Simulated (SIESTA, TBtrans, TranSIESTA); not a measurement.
# Transport through CO in line between two Cr chains, part 3 of 4

How does CO in line between two Cr chains carry current as the voltage rises? The current runs along the third cell vector; the first and last atoms are layers of the leads.

SIESTA 5.4.2, TranSIESTA 5.4.2 and TBtrans 5.4.2; PBE, numerical atomic orbitals (DZP), PseudoDojo norm-conserving files converted to PSML; Green functions with half-infinite leads (the session's first sound run).

So far. Step 2 (The electrode): SIESTA lists orbital radii in bohr. The longest on the lead's atoms, 7.52 bohr, is 3.98 Å, so two such orbitals overlap up to 7.96 Å; the nearest atoms of layers two apart are 12.00 Å apart. The projectors of the pseudopotentials let the Hamiltonian reach a little farther than the overlap. Step 3 (Self-consistent junction, 0 V): The open region is not held to a fixed charge; it ends 0.0091 electron over neutrality, which is small.

## (4) Transmission at zero bias

This step: PBE, numerical atomic orbitals (DZP), PseudoDojo norm-conserving files converted to PSML; open system by non-equilibrium Green functions (TBtrans 5.4.2).

With the Hamiltonian fixed, the transmission follows on an energy grid along the real axis; no further self-consistency is needed.

TBT.fdf reads:

```
TS.Voltage 0 eV
%block TBT.k
  1 0 0 0.0
  0 1 0 0.0
  0 0 1 0.0
%endblock TBT.k
%block TBT.Contour.line
  from -2.0125 eV to 2.0125 eV
  delta 0.025 eV
  method mid-rule
%endblock TBT.Contour.line
TBT.T.Bulk true
TBT.DOS.Gf true
TBT.T.Eig 3
TBT.Elecs.Eta 0.0001 eV
TBT.DOS.A true
TBT.Current.Orb true
%include DEV.fdf
```

The run is started by

```
> OMP_NUM_THREADS=1 mpirun -n 4 tbtrans TBT.fdf > main.tbt0.out
```

The program printed:

```text
[set-up: chosen lines alone; mixer, timer, moment and ruler lines and repeats of a warning are left out throughout]
                           *  WELCOME TO TBtrans  *
reinit: Reading from file TBT.fdf
reinit: System Label: DEV
tbt: Number of transport k-points = 1
tbt: Electronic temperature (reference)             =  300.0000 K
tbt: No applied bias
tbt:           >> Electrodes <<
tbt: >> Left
tbt:   Chemical shift                               =    0.000000 eV
tbt:   Electronic temperature                       =  300.000000 K
tbt:   Electrode self-energy imaginary Eta          =  0.1000E-03 eV
tbt: >> Right
tbt:   Chemical shift                               =    0.000000 eV
tbt:   Electronic temperature                       =  300.000000 K
tbt:   Electrode self-energy imaginary Eta          =  0.1000E-03 eV
ts:              >> TBtrans contour <<
 Left principal cell is perfect!
 Right principal cell is perfect!
Region (6): [A]-device
  [ 5 -- 10 ]
  [ 1 -- 4 ]
  [ 5 -- 9 ]
  [ 11 -- 14 ]
  [ 6 -- 10 ]
Region (2): [TRI] device region
tbt: [memory] sum of electrode and sparse: 1.252 MB
tbt: Estimated file size of DEV.TBT_UP.nc: 5.297 MB
[...]
Currents (ensure entire Fermi function window):
Left -> Right, V [V] / I [A]:  0.00000     V /  0.00000     A
Left -> Right, V [V] / P [W]:  0.00000     V /  0.00000     W
[...]
tbt: Estimated file size of DEV.TBT_DN.nc: 5.297 MB
[...]
Currents (ensure entire Fermi function window):
Left -> Right, V [V] / I [A]:  0.00000     V /  0.00000     A
Left -> Right, V [V] / P [W]:  0.00000     V /  0.00000     W
```

Run time: 5.1 s. Hardware: 4 MPI ranks of Arm Neoverse V2, shared host; peak memory 0.19 GiB.

Numbers from this step:

```
transmission of spin up   : 1.949
transmission of spin down : 0.006765
open channels, spin up    : 2.998
open channels, spin down  : 0.9997
conductance               : 0.9773 G₀
thermopower               : 8.716 μV/K
```

Each spin. Transmission against energy, zero at the Fermi level:

```tsv
energy (eV)	up	down
-2.000	0.577	0.00249
-1.900	0.714	0.00384
-1.800	0.852	0.00441
-1.700	0.988	0.00469
-1.600	1.12	0.00485
-1.500	1.25	0.00496
-1.400	1.37	0.00506
-1.300	1.50	0.00516
-1.200	1.61	0.00526
-1.100	1.72	0.00538
-1.000	1.81	0.00550
-0.900	1.89	0.00564
-0.800	1.96	0.00579
-0.700	2.00	0.00595
-0.600	2.03	0.00612
-0.500	2.05	0.00628
-0.400	2.04	0.00644
-0.300	2.02	0.00658
-0.200	1.95	0.00669
-0.125	2.26	0.00675
-0.100	2.21	0.00676
0.000	1.95	0.00676
0.100	1.71	0.00668
0.200	0.246	0.00647
0.300	0.0588	0.00610
0.400	0.0526	0.00551
0.500	0.0483	0.00464
0.600	0.0451	0.00343
0.700	0.0426	0.00183
0.775	0.0410	1.68
0.800	0.0406	1.55
0.900	0.447	1.32
1.000	0.855	1.27
1.100	0.999	1.28
1.200	1.06	1.33
1.300	1.09	1.41
1.400	1.11	1.50
1.500	1.12	1.60
1.600	1.12	1.68
1.700	1.12	1.73
1.800	1.11	1.74
1.900	1.11	1.74
2.000	1.09	1.72
```

Mulliken DOS an atom, spin up over height of the atomic layer and energy from the Fermi level.

Ten even steps from '_' (0.01 states/eV) to '@' (5.80 states/eV), each cell a mean:
```
____________
____________
____________
____________
____________
____________
____________
____________
____________
____________
....____..__
::==____..__
..::____..::
....____..::
__..____....
**::____==@@
##::____**--
++..____@@--
--..____++**
::..____::..
::..____::..
::..____::::
```
Columns: height of the atomic layer (Å) from 10.8 to 20.2 (not evenly spaced); rows upwards: energy from the Fermi level (eV) from -2 to 2.

Mulliken DOS an atom, spin down over height of the atomic layer and energy from the Fermi level.

Ten even steps from '0' (0.00 states/eV) to '9' (2.20 states/eV), each cell a mean:
```
440044
440053
440053
540054
730055
830058
720059
000010
000000
000000
000000
000000
000000
000000
000000
000000
000000
000000
100001
100001
100001
100001
```
Columns: height of the atomic layer (Å) from 10.8 to 20.2 (not evenly spaced); rows upwards: energy from the Fermi level (eV) from -2 to 2.

Each spin. Table of open channels of the lead by energy, zero at the Fermi level:

```tsv
energy (eV)	up	down
-2.000	4.00	0.999
-1.900	4.00	0.999
-1.800	4.00	0.999
-1.700	4.00	0.999
-1.600	4.00	0.999
-1.500	4.00	1.000
-1.400	5.99	1.000
-1.300	5.99	1.000
-1.200	5.99	1.000
-1.100	5.99	1.000
-1.000	5.99	1.000
-0.900	5.99	1.000
-0.800	5.99	1.000
-0.700	4.00	1.000
-0.600	4.00	1.000
-0.500	4.00	1.000
-0.400	4.00	1.000
-0.300	4.00	1.000
-0.200	3.00	1.000
-0.100	3.00	1.000
0.000	3.00	1.000
0.100	3.00	1.000
0.200	2.99	1.000
0.300	1.000	1.000
0.400	1.000	1.000
0.500	1.000	1.000
0.600	1.000	1.000
0.700	1.000	1.000
0.800	1.000	2.99
0.900	3.00	3.99
1.000	3.00	4.00
1.100	3.00	4.00
1.200	3.00	4.00
1.300	3.00	4.00
1.400	3.00	4.00
1.500	3.00	4.00
1.600	3.00	4.00
1.700	3.00	4.00
1.800	3.00	4.00
1.900	3.00	4.00
2.000	3.00	4.00
```

The density of states has structure finer than the step of the table below, so its rows give means over 0.1 eV, whole bins alone (the curve runs from -2 to 2 eV). Peaks (eV: height): up -1.27: 14.8, -0.80: 16.4, -0.12: 7.92; down 0.78: 8.33.

Each spin; device region. Density of states against energy, zero at the Fermi level; means over each step; values in states/eV:

```tsv
energy (eV)	up	down
-1.9	5.22	0.716
-1.8	4.99	0.729
-1.7	4.71	0.713
-1.6	4.42	0.690
-1.5	4.17	0.664
-1.4	8.63	0.640
-1.3	14.2	0.617
-1.2	12.4	0.596
-1.1	10.6	0.577
-1.0	11.5	0.561
-0.9	13.7	0.547
-0.8	14.4	0.535
-0.7	3.82	0.525
-0.6	3.95	0.518
-0.5	4.13	0.512
-0.4	4.32	0.509
-0.3	4.41	0.508
-0.2	4.78	0.515
-0.1	6.06	0.533
0.0	3.21	0.521
0.1	2.90	0.531
0.2	1.96	0.545
0.3	0.488	0.565
0.4	0.450	0.592
0.5	0.430	0.630
0.6	0.416	0.687
0.7	0.407	0.896
0.8	0.400	6.41
0.9	1.39	6.56
1.0	1.86	5.86
1.1	1.94	5.35
1.2	1.98	4.98
1.3	2.01	4.70
1.4	2.04	4.49
1.5	2.07	4.34
1.6	2.10	4.23
1.7	2.12	4.16
1.8	2.14	4.12
1.9	2.16	4.12
```

Eigenchannel transmission against energy, zero at the Fermi level:

```tsv
energy (eV)	channel 1 up	channel 2 up	channel 3 up	channel 1 down	channel 2 down	channel 3 down
-2.000	0.273	0.273	0.0307	0.00249	4.6e-13	0
-1.800	0.408	0.408	0.0348	0.00441	4.5e-13	0
-1.600	0.541	0.541	0.0382	0.00485	4.5e-13	0
-1.400	0.666	0.666	0.0408	0.00506	4.4e-13	0
-1.200	0.783	0.783	0.0430	0.00526	4.3e-13	0
-1.000	0.882	0.882	0.0450	0.00550	4.3e-13	0
-0.800	0.953	0.953	0.0473	0.00579	4.3e-13	0
-0.600	0.990	0.990	0.0501	0.00612	4.2e-13	4.1e-14
-0.400	0.994	0.994	0.0525	0.00644	4.2e-13	3.3e-13
-0.200	0.972	0.972	0.0108	0.00669	1.8e-11	1.8e-11
0.000	0.908	0.908	0.133	0.00676	1.7e-11	1.7e-11
0.200	0.0887	0.0887	0.0688	0.00647	1.8e-11	1.8e-11
0.400	0.0526	2.6e-8	2.6e-8	0.00551	8.0e-11	8.0e-11
0.600	0.0451	7.3e-9	7.3e-9	0.00343	2.0e-9	2.0e-9
0.800	0.0406	4.6e-8	4.6e-8	0.773	0.773	9.2e-5
1.000	0.409	0.409	0.0373	0.619	0.619	0.0185
1.200	0.514	0.514	0.0346	0.646	0.646	0.0264
1.400	0.539	0.539	0.0320	0.728	0.728	0.0337
1.600	0.545	0.545	0.0293	0.810	0.810	0.0415
1.800	0.544	0.544	0.0260	0.840	0.840	0.0492
2.000	0.536	0.536	0.0218	0.825	0.825	0.0553
```

The conductance is 0.977 G0. The largest eigenchannels at the Fermi level pass 0.91, 0.91 and 0.13. By hand: With G0 = 2e²/h = 77.48 µS, G = 0.977 × 77.48 µS = 75.7 µS, a resistance of 13.2 kΩ. Mott's formula S = −(π²k²T/3e) d ln T/dE has the factor 7.33 µV/K × eV at 300 K; T(−0.05 eV) = 2.061 and T(+0.05 eV) = 1.858 give a slope of -1.04 per eV and S ≈ 7.61 µV/K, against 8.72 from the full integral. The shot noise follows from the channels: F = ΣT(1 − T)/ΣT = 0.289 / 1.96 = 0.15.

## (5) The open system under bias

This step: PBE, numerical atomic orbitals (DZP), PseudoDojo norm-conserving files converted to PSML; open system by non-equilibrium Green functions (TranSIESTA 5.4.2).

The lower lead's level is set to +0.05 eV and the upper one's to -0.05 eV. The run starts from the density of the voltage before, since a large jump in bias often fails to converge.

DEV.fdf reads:

```
SystemLabel DEV
NumberOfAtoms 14
NumberOfSpecies 3
%block ChemicalSpeciesLabel
  1 24 Cr
  2 6 C
  3 8 O
%endblock ChemicalSpeciesLabel
LatticeConstant 1.0 Ang
%block LatticeVectors
  9.000000 0.000000 0.000000
  0.000000 9.000000 0.000000
  0.000000 0.000000 30.969700
%endblock LatticeVectors
AtomicCoordinatesFormat Ang
%block AtomicCoordinatesAndAtomicSpecies
  4.500000 4.500000 1.200000 1
  4.500000 4.500000 3.600000 1
  4.500000 4.500000 6.000000 1
  4.500000 4.500000 8.400000 1
  4.500000 4.500000 10.800000 1
  4.500000 4.500000 13.200000 1
  4.500000 4.500000 14.959900 2
  4.500000 4.500000 16.119900 3
  4.500000 4.500000 17.769700 1
  4.500000 4.500000 20.169700 1
  4.500000 4.500000 22.569700 1
  4.500000 4.500000 24.969700 1
  4.500000 4.500000 27.369700 1
  4.500000 4.500000 29.769700 1
%endblock AtomicCoordinatesAndAtomicSpecies
%block DM.InitSpin
  1 4.00
  2 4.00
  3 4.00
  4 4.00
  5 4.00
  6 4.00
  9 4.00
  10 4.00
  11 4.00
  12 4.00
  13 4.00
  14 4.00
%endblock DM.InitSpin
XC.Functional GGA
XC.Authors PBE
PAO.BasisSize DZP
PAO.EnergyShift 0.01 Ry
PAO.SplitNorm 0.15
Mesh.Cutoff 300 Ry
ElectronicTemperature 300 K
Spin polarized
MaxSCFIterations 120
SCF.MustConverge true
SCF.DM.Tolerance 0.002
SCF.H.Tolerance 0.03 eV
TS.SCF.DM.Tolerance 0.0001
TS.SCF.H.Tolerance 3.675e-04 Ry
SCF.Mixer.Method Pulay
SCF.Mixer.Weight 0.05
SCF.Mixer.History 4
WriteMullikenPop 1
%block kgrid.MonkhorstPack
  1 0 0 0.0
  0 1 0 0.0
  0 0 5 0.0
%endblock kgrid.MonkhorstPack
%block TS.Elecs
  Left
  Right
%endblock TS.Elecs
%block TS.Elec.Left
  HS ELEC.TSHS
  DM-init bulk
  chemical-potential Left
  semi-inf-direction -A3
  electrode-position 1
  bulk true
  Eta 0.0001 eV
  Out-of-core true
  tbt.Out-of-core false
%endblock TS.Elec.Left
%block TS.Elec.Right
  HS ELEC.TSHS
  DM-init bulk
  chemical-potential Right
  semi-inf-direction +A3
  electrode-position end -1
  bulk true
  Eta 0.0001 eV
  Out-of-core true
  tbt.Out-of-core false
%endblock TS.Elec.Right
%block TS.ChemPots
  Left
  Right
%endblock TS.ChemPots
%block TS.ChemPot.Left
  mu V/2
  contour.eq
    begin
      C-Left
      T-Left
    end
%endblock TS.ChemPot.Left
%block TS.Contour.C-Left
  part circle
  from -90.0 eV + V/2 to -10 kT + V/2
  points 40
  method g-legendre
%endblock TS.Contour.C-Left
%block TS.Contour.T-Left
  part tail
  from prev to inf
  points 10
  method g-fermi
%endblock TS.Contour.T-Left
%block TS.ChemPot.Right
  mu -V/2
  contour.eq
    begin
      C-Right
      T-Right
    end
%endblock TS.ChemPot.Right
%block TS.Contour.C-Right
  part circle
  from -90.0 eV - V/2 to -10 kT - V/2
  points 40
  method g-legendre
%endblock TS.Contour.C-Right
%block TS.Contour.T-Right
  part tail
  from prev to inf
  points 10
  method g-fermi
%endblock TS.Contour.T-Right
TS.Elecs.Neglect.Principal true
TS.Contours.Eq.Pole 2.5 eV
%block TS.Contours.nEq
  neq
%endblock TS.Contours.nEq
%block TS.Contour.nEq.neq
  part line
  from -|V|/2 - 5 kT to |V|/2 + 5 kT
  delta 0.02 eV
  method mid-rule
%endblock TS.Contour.nEq.neq
SaveElectrostaticPotential true
DM.UseSaveDM true
SolutionMethod transiesta
TS.Voltage 0.1 eV
TS.SCF.dQ.Converge false
TS.Contours.nEq.Eta 0.005 eV
```

The run is started by

```
> OMP_NUM_THREADS=1 mpirun -n 4 siesta DEV.fdf > main.scf0.1.out
```

The program printed:

```text
[set-up: chosen lines alone; mixer, timer, moment and ruler lines and repeats of a warning are left out throughout]
                           *  WELCOME TO SIESTA  *
reinit: Reading from file DEV.fdf
reinit: System Label: DEV
Semicore shell(s) with  8 electrons included in the valence for Cr
# WARNING: This information might be incomplete!
siesta: System type = chain
initatomlists: Number of atoms, orbitals, and projectors:     14   254   237
redata: Spin configuration                          = collinear
redata: Mesh Cutoff                                 =   300.0000 Ry
redata: Max. number of SCF Iter                     =      120
Total number of electrons:   178.000000
siesta: k-grid: Number of k-points = 3
ts: Voltage                                         =    0.1000 Volts
ts: Electronic temperature                          =  300.000000 K
ts: Solution method                                 =    BTD
ts:           >> Electrodes <<
ts: >> Left
ts:   Semi-infinite direction for electrode         = negative wrt. E3
ts:   Chemical shift                                =    0.050000 eV
ts:   Electronic temperature                        =  300.000000 K
ts:   Bulk H, S in electrode region                 =    T
ts: >> Right
ts:   Semi-infinite direction for electrode         = positive wrt. E3
ts:   Chemical shift                                =   -0.050000 eV
ts:   Electronic temperature                        =  300.000000 K
ts:   Bulk H, S in electrode region                 =    T
ts:            >> Residual contour <<
ts:    Number of poles                              =   16
ts:    Number of poles                              =   16
ts:          >> Equilibrium contour <<
ts:         >> non-Equilibrium contour <<
 Left principal cell is perfect!
 Right principal cell is perfect!
Attempting to read DM, EDM from TSDE file... Succeeded...
                     *  WELCOME TO TRANSIESTA  *
InitMesh: MESH = 96 x 96 x 324 = 2985984
InitMesh: Mesh cutoff (required, used) =   300.000   302.495 Ry
[...]
transiesta: Charge distribution, target =    178.00000
Total charge                  [Q]  :    117.69639     60.31270    178.00909
Device                        [D]  :     41.18575     24.15480
Left                          [E1] :    37.61768     17.66765
Left                 / device [C1] :     0.40819      0.28000
Right                         [E2] :    37.61768     17.66765
Right                / device [C2] :     0.42056      0.27446
Other                         [O]  :      0.44652      0.26814
Excess charge                [dQ]  :  9.08723E-03
ts-q:         D        E1        C1        E2        C2         dQ    Qup-Qdn
ts-q:    65.347    55.285     0.707    55.285     0.673  0.126E-01  0.574E+02
[...]
iscf     Eharris(eV)        E_KS(eV)     FreeEng(eV)     dDmax    Ef(eV) dHmax(eV)
ts-scf:    1   -36729.985354   -36730.023340   -36730.023340  0.013874 -3.146878  0.442285
ts-q:    65.335    55.285     0.695    55.285     0.686  0.184E-02  0.574E+02
ts-scf:    2   -36729.948484   -36729.992804   -36729.992804  0.007083 -3.146878  0.320583
ts-q:    65.347    55.285     0.695    55.285     0.687  0.142E-01  0.574E+02
ts-scf:    3   -36730.132718   -36730.065055   -36730.065055  0.003524 -3.146878  0.127812
ts-q:    65.337    55.285     0.691    55.285     0.690  0.349E-02  0.574E+02
ts-scf:    4   -36729.947120   -36730.006319   -36730.006319  0.002207 -3.146878  0.105874
[... cut ...]
[...]
ts-q:    65.341    55.285     0.689    55.285     0.693  0.900E-02  0.574E+02
ts-scf:    8   -36730.046176   -36730.047978   -36730.047978  0.000205 -3.146878  0.010522
ts-q:    65.341    55.285     0.689    55.285     0.693  0.884E-02  0.574E+02
ts-scf:    9   -36730.045382   -36730.046676   -36730.046676  0.000163 -3.146878  0.007163
ts-q:    65.341    55.285     0.689    55.285     0.693  0.890E-02  0.574E+02
ts-scf:   10   -36730.044416   -36730.045547   -36730.045547  0.000465 -3.146878  0.008792
ts-q:    65.341    55.285     0.689    55.285     0.693  0.880E-02  0.574E+02
ts-scf:   11   -36730.044236   -36730.044890   -36730.044890  0.000195 -3.146878  0.006691
ts-q:    65.341    55.285     0.689    55.285     0.693  0.895E-02  0.574E+02
ts-scf:   12   -36730.046663   -36730.045777   -36730.045777  0.000063 -3.146878  0.007244
ts-q:    65.341    55.285     0.690    55.285     0.693  0.890E-02  0.574E+02
ts-scf:   13   -36730.044270   -36730.045023   -36730.045023  0.000149 -3.146878  0.005954
ts-q:    65.341    55.285     0.690    55.285     0.693  0.888E-02  0.574E+02
ts-scf:   14   -36730.043428   -36730.044225   -36730.044225  0.000110 -3.146878  0.004475
ts-q:    65.342    55.285     0.690    55.285     0.692  0.887E-02  0.574E+02
ts-scf:   15   -36730.041449   -36730.042838   -36730.042838  0.000275 -3.146878  0.003170
ts-q:    65.342    55.285     0.690    55.285     0.692  0.883E-02  0.574E+02
ts-scf:   16   -36730.040988   -36730.041913   -36730.041913  0.000140 -3.146878  0.002092
ts-q:    65.342    55.285     0.690    55.285     0.692  0.887E-02  0.574E+02
ts-scf:   17   -36730.042896   -36730.042405   -36730.042405  0.000037 -3.146878  0.002250
SCF Convergence by DM+H criterion
max |DM_out - DM_in|         :     0.0000366943
max |H_out - H_in|      (eV) :     0.0022496175
     Q(TS) - Q(dev)          :     0.0088697178
SCF cycle converged after 17 iterations
[...]
siesta: E_KS(eV) =           -29617.2857
[...]
Max    8.380744    constrained
[...]
Max    8.380744    constrained
[...]
transiesta: Charge distribution, target =    178.00000
Total charge                  [Q]  :    117.69993     60.30894    178.00887
Device                        [D]  :     41.19087     24.15068
Left                          [E1] :    37.61768     17.66765
Left                 / device [C1] :     0.41176      0.27810
Right                         [E2] :    37.61768     17.66765
Right                / device [C2] :     0.41541      0.27671
Other                         [O]  :      0.44652      0.26814
Excess charge                [dQ]  :  8.86972E-03
[...]
siesta: Final energy (eV):
siesta:  Band Struct. =   -5476.763396
siesta:       Kinetic =   13337.518542
siesta:       Hartree =   23458.429898
siesta:         Edftu =       0.000000
siesta:       Eso     =       0.000000
siesta:    Ext. field =       0.000000
siesta:         Exch. =   -4270.339693
siesta:         Corr. =    -240.358505
siesta:     Bulk bias =       0.000000
siesta:   Exch.-corr. =   -4510.698198
siesta:  Ion-electron =  -61116.714173
siesta:       Ion-ion =    -785.821787
siesta:       Ekinion =       0.000000
siesta: D3 dispersion =       0.000000
siesta:         Total =  -29617.285718
ts:         E-dN  =       0.130986
ts:     Band Stru =   -1923.422273
ts:       Kinetic =    4720.731515
ts:      Ion-elec =  -59612.683833
ts:         Total =  -36730.042405
siesta:         Fermi =      -3.146878
siesta: Atomic forces (eV/Ang):
siesta:      1    0.000000   -0.000000   -0.029156
siesta:      2   -0.000000   -0.000000    0.003471
siesta:      3    0.000000    0.000000   -0.017812
siesta:      4   -0.000000   -0.000000   -0.377743
siesta:      5   -0.000000    0.000000    1.101889
siesta:      6   -0.000000    0.000000    0.612517
siesta:      7   -0.000000   -0.000000   -8.380744
siesta:      8   -0.000000   -0.000000    3.644692
siesta:      9    0.000000    0.000000    3.845836
siesta:     10    0.000000   -0.000000   -0.714266
siesta:     11    0.000000   -0.000000    0.370471
siesta:     12   -0.000000   -0.000000   -0.039930
siesta:     13   -0.000000    0.000000   -0.003834
siesta:     14   -0.000000    0.000000   -0.032359
siesta: ----------------------------------------
siesta:    Tot    0.000000   -0.000000   -0.016967
[...]
WARNING: BASIS_ENTHALPY and BASIS_HARRIS_ENTHALPY files are deprecated. They will be removed in future releases.
[...]
Mulliken Atomic Populations:
Atom #   charge [q] valence [e]      Sz [e]  Species
     1    -0.000000   14.000000    5.032104  Cr
     2    -0.000001   14.000001    5.032107  Cr
     3     0.001662   13.998338    5.030880  Cr
     4     0.010740   13.989260    5.010963  Cr
     5    -0.015435   14.015435    4.788077  Cr
     6     0.054041   13.945959    3.698199  Cr
     7    -0.396841    4.396841   -0.390403  C
     8     0.136234    5.863766   -0.067055  O
     9     0.211877   13.788123    4.274016  Cr
    10    -0.022418   14.022418    4.873534  Cr
    11     0.011021   13.988979    5.011130  Cr
    12     0.000249   13.999751    5.033234  Cr
    13    -0.000000   14.000000    5.032105  Cr
    14     0.000000   14.000000    5.032104  Cr
-------------------------------------------
 Total    -0.008870               57.390996
[...]
dhscf: Vacuum level (max, mean) =    0.405569    0.137991 eV
[...]
Job completed
Job completed
```

It took 27 s on 4 MPI ranks; peak memory 1.3 GiB.

Numbers from this step:

| Quantity | Value |
| --- | --- |
| excess charge of the open region | 0.00887 e |

The potential energy less that at 0 V, bias 0.1 V oscillates, so the rows of the table below give means over windows of 2.87 Å about each position, cut where the curve ends. Its maxima inside the range that stand out by 2 % of the span (Å: eV): 9.2: 0.0577, 10.8: 0.0265, 12.0: 0.0428, 13.2: 0.0190, 14.9: 0.0106, 19.9: -0.0159. Its minima: 10.5: 0.0223, 11.1: 0.0240, 12.9: 0.0161, 14.1: 4.7e-4, 18.9: -0.0475, 21.8: -0.0602.

Electrostatic, mean over the points within 1.5 Å of the atoms' projections. Potential energy less that at 0 V, bias 0.1 V against z; means over each step:

```tsv
z (Å)	potential energy less that at 0 V, bias 0.1 V (eV)
1.44	0.0493
4.30	0.0482
7.17	0.0508
10.04	0.0401
12.91	0.0211
15.78	2.8e-5
18.65	-0.0274
21.52	-0.0453
24.39	-0.0512
27.26	-0.0490
30.13	-0.0498
```

Mulliken moment by atom:

```tsv
atom	Mulliken moment (μB)
Cr1	5.03
Cr2	5.03
Cr3	5.03
Cr4	5.01
Cr5	4.79
Cr6	3.70
C7	-0.39
O8	-0.07
Cr9	4.27
Cr10	4.87
Cr11	5.01
Cr12	5.03
Cr13	5.03
Cr14	5.03
```

The open region is not held to a fixed charge; it ends 0.0089 electron over neutrality, which is small. Over a third of the bias falls in the electrode layers or within 2 Å of them; a longer scattering region was not tried.

(Continued in part 4 of 4.)

[Logs are printed without paths, hosts, clocks, repeated set-up lines and the standing remarks that a program may print on its own settings, such as how far it seeks lower states.]

[Hosts, paths, dates, database ids (printed as entryN), source tags and the programs' standing remarks are cut or masked in the printed files.]

[The hand estimate by Mott's formula is printed only where it lies within 25 % of the full integral.]
